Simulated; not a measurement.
Entries from a set of simulations; values are calculated unless marked as measured.

### Ti2GeB, from a guessed structure to a relaxed one

The structure is hexagonal, space group P6_3/mmc (No. 194). Conventional cell: a = 3.181 Å, b = 3.181 Å, c = 13.197 Å, α = 90.00°, β = 90.00°, γ = 120.00°. Nearest to Ge lie 6 Ti at 2.78 Å. Nearest to Ti lie 3 B at 2.20 Å and 3 Ge at 2.78 Å. Nearest to B lie 6 Ti at 2.20 Å. Farther neighbours are not listed.

```xyz
8
Lattice="3.1809 0.0000 0.0000 -1.5904 2.7547 0.0000 0.0000 0.0000 13.1969" Properties=species:S:1:pos:R:3 pbc="T T T"
Ge    0.0000    1.8365    9.8977
Ge    1.5904    0.9182    3.2992
Ti    1.5904    0.9182   11.9849
Ti    0.0000    1.8365    1.2121
Ti    0.0000    1.8365    5.3864
Ti    1.5904    0.9182    7.8106
B     0.0000    0.0000    0.0000
B     0.0000    0.0000    6.5985
```

- method: DFT, PBE, plane-wave PAW, files of the set soft_1, scalar-relativistic, no spin, cell and ions relaxed at zero pressure; PAW set soft_1 (and 1 further level or step)
- program: unnamed code
- settings of one run: cutoff 420 eV, 10×10×2 k-mesh, Fermi-Dirac occupations, smearing width 0.05 eV, PAW set soft 1
- cost: 2 runs, 21 s in all on 4 threads of Intel Xeon at 2.60GHz (Ice Lake), shared host (the runs of this entry)
- notes: Bands cross the Fermi level, so it is a metal or semimetal at this level. The runs have no spin, and magnetism wasn’t tested.
- space group, relaxed: P6_3/mmc
- conventional cell: a = 3.181, b = 3.181, c = 13.197 Å; α = 90.0°, β = 90.0°, γ = 120.0°
- volume per atom: 14.45 Å³ (guess 12.45)

Ti2GeB relaxes to P6_3/mmc with a = 3.181, b = 3.181 and c = 13.197 Å. The guessed volume was 14 % too small.

[Logs are printed without paths, hosts, clocks, repeated set-up lines and the standing remarks that a program may print on its own settings, such as how far it seeks lower states.]

[Hosts, paths, dates, database ids (printed as entryN), source tags and the programs' standing remarks are cut or masked in the printed files.]
